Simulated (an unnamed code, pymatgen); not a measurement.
**Powder patterns of KZn₆Ge with pymatgen**

Wanted: positions, intensities and indices of the lines of KZn6Ge. The structure is made up (other elements in a known structure type) and was relaxed with DFT (PBEsol) in that symmetry; it need not be stable.

Library: pymatgen 2026.9.24; kinematic powder X-ray diffraction, neutral independent atoms without anomalous dispersion, Lorentz-polarisation factor of an unpolarised beam without monochromator. For the neutron runs: kinematic powder neutron diffraction, constant wavelength, bound coherent scattering lengths of natural elements, Lorentz factor 1/(sin² θ cos θ), nuclear scattering alone.

## Run 1: Cu Kα (mean) X-rays, λ = 1.54184 Å

File run.py:

```python
from pymatgen.analysis.diffraction.xrd import XRDCalculator
from pymatgen.core import Lattice, Structure

s = Structure.from_spacegroup(
    "Fm-3m", Lattice.cubic(8.39946),
    ["Ge", "Zn", "K"],
    [[0, 0, 0],
     [0.25, 0, 0.75],
     [0.5, 0, 0]], tol=1e-3)
print(s.composition.formula, "|", len(s), "sites | density %.3f g/cm^3" % s.density)
calc = XRDCalculator(wavelength="CuKa")
pat = calc.get_pattern(s, two_theta_range=(0, 110))
rows = sorted(zip(pat.y, pat.x, pat.d_hkls, pat.hkls), key=lambda r: -r[0])[:25]
print("the strongest lines\n     I   2theta       d  hkl")
for i, tt, d, hkls in rows:
    print("%6.1f %8.3f %7.4f  " % (i, tt, d) + " ".join("(" + " ".join(map(str, h["hkl"])) + ")x%d" % h["multiplicity"] for h in hkls))
```

```console
$ python run.py
```

```text
K4 Zn24 Ge4 | 32 sites | density 5.651 g/cm^3
the strongest lines
     I   2theta       d  hkl
 100.0   37.077  2.4247  (2 2 2)x8
  48.5   43.077  2.0999  (4 0 0)x6
  34.1   75.008  1.2663  (6 2 2)x24
  30.1   62.557  1.4848  (4 4 0)x12
  17.2  106.287  0.9635  (6 6 2)x24
   9.8   78.971  1.2124  (4 4 4)x8
   4.9   94.489  1.0499  (8 0 0)x6
   2.2   18.294  4.8494  (1 1 1)x8
   1.4   35.445  2.5325  (3 1 1)x24
   0.7   47.165  1.9270  (3 3 1)x24
   0.7   21.155  4.1997  (2 0 0)x6
   0.6   30.093  2.9697  (2 2 0)x12
   0.5   65.775  1.4198  (5 3 1)x48
   0.5   56.968  1.6165  (5 1 1)x24 (3 3 3)x8
   0.4   89.658  1.0935  (7 3 1)x48 (5 5 3)x24
   0.4   48.468  1.8782  (4 2 0)x24
   0.3   81.908  1.1762  (7 1 1)x24 (5 5 1)x24
   0.3   53.441  1.7145  (4 2 2)x24
   0.2  105.283  0.9699  (7 5 1)x48 (5 5 5)x8
   0.2   74.006  1.2809  (5 3 3)x24
   0.2   66.829  1.3999  (6 0 0)x6 (4 4 2)x24
   0.1   86.760  1.1224  (6 4 2)x48
   0.1   97.401  1.0262  (7 3 3)x24
   0.1   70.969  1.3281  (6 2 0)x24
   0.1   98.375  1.0186  (6 4 4)x24 (8 2 0)x24
```

Run time: 2.1 s on 4 threads of Arm Neoverse V1, on a shared host, peak memory 0.16 GiB.

25 lines are printed; the strongest is 222 at 37.08° (d = 2.425 Å).

## Run 2: neutrons of λ = 1.622 Å

Contents of sample.cif:

```cif
data_sample
_cell_length_a 8.39946
_cell_length_b 8.39946
_cell_length_c 8.39946
_cell_angle_alpha 90.0000
_cell_angle_beta 90.0000
_cell_angle_gamma 90.0000
_space_group_name_H-M_alt 'P 1'
_space_group_IT_number 1
loop_
_space_group_symop_operation_xyz
  'x,y,z'
loop_
_atom_site_label
_atom_site_type_symbol
_atom_site_fract_x
_atom_site_fract_y
_atom_site_fract_z
_atom_site_occupancy
  Ge1 Ge 0.000000 0.000000 0.000000 1
  Ge2 Ge 0.000000 0.500000 0.500000 1
  Ge3 Ge 0.500000 0.000000 0.500000 1
  Ge4 Ge 0.500000 0.500000 0.000000 1
  Zn1 Zn 0.250000 0.000000 0.750000 1
  Zn2 Zn 0.750000 0.000000 0.750000 1
  Zn3 Zn 0.250000 0.250000 0.000000 1
  Zn4 Zn 0.000000 0.250000 0.750000 1
  Zn5 Zn 0.250000 0.750000 0.000000 1
  Zn6 Zn 0.000000 0.750000 0.750000 1
  Zn7 Zn 0.250000 0.500000 0.250000 1
  Zn8 Zn 0.750000 0.500000 0.250000 1
  Zn9 Zn 0.250000 0.750000 0.500000 1
  Zn10 Zn 0.000000 0.750000 0.250000 1
  Zn11 Zn 0.250000 0.250000 0.500000 1
  Zn12 Zn 0.000000 0.250000 0.250000 1
  Zn13 Zn 0.750000 0.000000 0.250000 1
  Zn14 Zn 0.250000 0.000000 0.250000 1
  Zn15 Zn 0.750000 0.250000 0.500000 1
  Zn16 Zn 0.500000 0.250000 0.250000 1
  Zn17 Zn 0.750000 0.750000 0.500000 1
  Zn18 Zn 0.500000 0.750000 0.250000 1
  Zn19 Zn 0.750000 0.500000 0.750000 1
  Zn20 Zn 0.250000 0.500000 0.750000 1
  Zn21 Zn 0.750000 0.750000 0.000000 1
  Zn22 Zn 0.500000 0.750000 0.750000 1
  Zn23 Zn 0.750000 0.250000 0.000000 1
  Zn24 Zn 0.500000 0.250000 0.750000 1
  K1 K 0.500000 0.000000 0.000000 1
  K2 K 0.500000 0.500000 0.500000 1
  K3 K 0.000000 0.000000 0.500000 1
  K4 K 0.000000 0.500000 0.000000 1
```

Contents of run.py:

```python
from pymatgen.analysis.diffraction.neutron import NDCalculator
from pymatgen.io.cif import CifParser

s = CifParser("sample.cif", occupancy_tolerance=1.01).parse_structures(primitive=False)[0]
print(s.composition.formula, "|", len(s), "sites | density %.3f g/cm^3" % s.density)
calc = NDCalculator(wavelength=1.622, debye_waller_factors={"Ge": 0.49, "Zn": 0.45, "K": 0.61})
pat = calc.get_pattern(s, two_theta_range=(5, 105))
print("2theta      d       I   hkl x multiplicity")
for tt, d, i, hkls in zip(pat.x, pat.d_hkls, pat.y, pat.hkls):
    if i >= 0.1:
        print("%7.3f %7.4f %7.2f  " % (tt, d, i) + " ".join("(" + " ".join(map(str, h["hkl"])) + ")x%d" % h["multiplicity"] for h in hkls))
```

```console
$ python run.py
```

```text
K4 Zn24 Ge4 | 32 sites | density 5.651 g/cm^3
2theta      d       I   hkl x multiplicity
 19.254  4.8494    3.81  (1 1 1)x8
 37.354  2.5325    3.17  (3 1 1)x24
 39.081  2.4247  100.00  (2 2 2)x8
 45.438  2.0999   56.71  (4 0 0)x6
 49.779  1.9270    1.88  (3 3 1)x24
 60.226  1.6165    1.81  (5 1 1)x24 (3 3 3)x8
 66.212  1.4848   59.21  (4 4 0)x12
 69.671  1.4198    2.15  (5 3 1)x48
 78.565  1.2809    0.91  (5 3 3)x24
 79.653  1.2663   90.25  (6 2 2)x24
 83.971  1.2124   28.12  (4 4 4)x8
 87.186  1.1762    1.60  (5 5 1)x24 (7 1 1)x24
 95.743  1.0935    2.19  (5 5 3)x24 (7 3 1)x48
101.145  1.0499   17.55  (8 0 0)x6
104.432  1.0262    0.69  (7 3 3)x24
```

Time and hardware: 1.4 s on 4 threads of Arm Neoverse V1, with other jobs on the host, peak memory 0.16 GiB.

15 lines are printed; the strongest is 222 at 39.08° (d = 2.425 Å).

## Run 3: Cu Kα (mean) X-rays, λ = 1.54184 Å

File run.py:

```python
from pymatgen.analysis.diffraction.xrd import XRDCalculator
from pymatgen.core import Lattice, Structure

s = Structure.from_spacegroup(
    "Fm-3m", Lattice.cubic(8.39946),
    ["Ge", "Zn", "K"],
    [[0, 0, 0],
     [0.25, 0, 0.75],
     [0.5, 0, 0]], tol=1e-3)
print(s.composition.formula, "|", len(s), "sites | density %.3f g/cm^3" % s.density)
calc = XRDCalculator(wavelength="CuKa")
pat = calc.get_pattern(s, two_theta_range=(5, 75))
print("2theta      d       I   hkl x multiplicity")
for tt, d, i, hkls in zip(pat.x, pat.d_hkls, pat.y, pat.hkls):
    if i >= 0.5:
        print("%7.3f %7.4f %7.2f  " % (tt, d, i) + " ".join("(" + " ".join(map(str, h["hkl"])) + ")x%d" % h["multiplicity"] for h in hkls))
```

```console
$ python run.py
```

```text
K4 Zn24 Ge4 | 32 sites | density 5.651 g/cm^3
2theta      d       I   hkl x multiplicity
 18.294  4.8494    2.16  (1 1 1)x8
 21.155  4.1997    0.67  (2 0 0)x6
 30.093  2.9697    0.63  (2 2 0)x12
 35.445  2.5325    1.40  (3 1 1)x24
 37.077  2.4247  100.00  (2 2 2)x8
 43.077  2.0999   48.53  (4 0 0)x6
 47.165  1.9270    0.68  (3 3 1)x24
 56.968  1.6165    0.54  (5 1 1)x24 (3 3 3)x8
 62.557  1.4848   30.06  (4 4 0)x12
 65.775  1.4198    0.54  (5 3 1)x48
```

Time and hardware: 1.8 s on 4 threads of Arm Neoverse V1, on a shared host, peak memory 0.21 GiB.

10 lines are printed; the strongest is 222 at 37.08° (d = 2.425 Å).

## Run 4

File run.py:

```python
from pymatgen.analysis.diffraction.xrd import XRDCalculator
from pymatgen.core import Structure

s = Structure.from_file("sample.cif")
print(s.composition.formula, "|", len(s), "sites | density %.3f g/cm^3" % s.density)
calc = XRDCalculator(wavelength="CuKa1", debye_waller_factors={"Ge": -2.0, "Zn": -2.0, "K": -2.0})
pat = calc.get_pattern(s, two_theta_range=(5, 85))
print("2theta      d       I   hkl x multiplicity")
for tt, d, i, hkls in zip(pat.x, pat.d_hkls, pat.y, pat.hkls):
    if i >= 2:
        print("%7.3f %7.4f %7.2f  " % (tt, d, i) + " ".join("(" + " ".join(map(str, h["hkl"])) + ")x%d" % h["multiplicity"] for h in hkls))
```

```console
$ python run.py
```

```text
K4 Zn24 Ge4 | 32 sites | density 5.651 g/cm^3
2theta      d       I   hkl x multiplicity
 37.045  2.4247  100.00  (2 2 2)x8
 43.040  2.0999   51.37  (4 0 0)x6
 62.499  1.4848   39.92  (4 4 0)x12
 74.935  1.2663   53.63  (6 2 2)x24
 78.893  1.2124   16.32  (4 4 4)x8
```

Run time: 1.4 s on 4 threads of Arm Neoverse V1 (shared host), peak memory 0.21 GiB.

What went wrong?

The fault: negative Debye-Waller factor. A negative B lifts high-angle lines and has no physical meaning; in a refinement it flags absorption or a wrong atom type. This output isn't the pattern of the compound under the conditions meant.

**Reading.** The cell of run 1 is cubic, Fm-3m. All indices obey h, k, l all odd or all even, so the lattice is face-centred (F). The space group sets no further condition on zones or rows. Absences alone leave F23, Fm-3, F432, F-43m and Fm-3m; intensities must choose among them.

[Logs are printed without paths, hosts, clocks, repeated set-up lines and the standing remarks that a program may print on its own settings, such as how far it seeks lower states.]

[A formula made up here can match a known compound.]
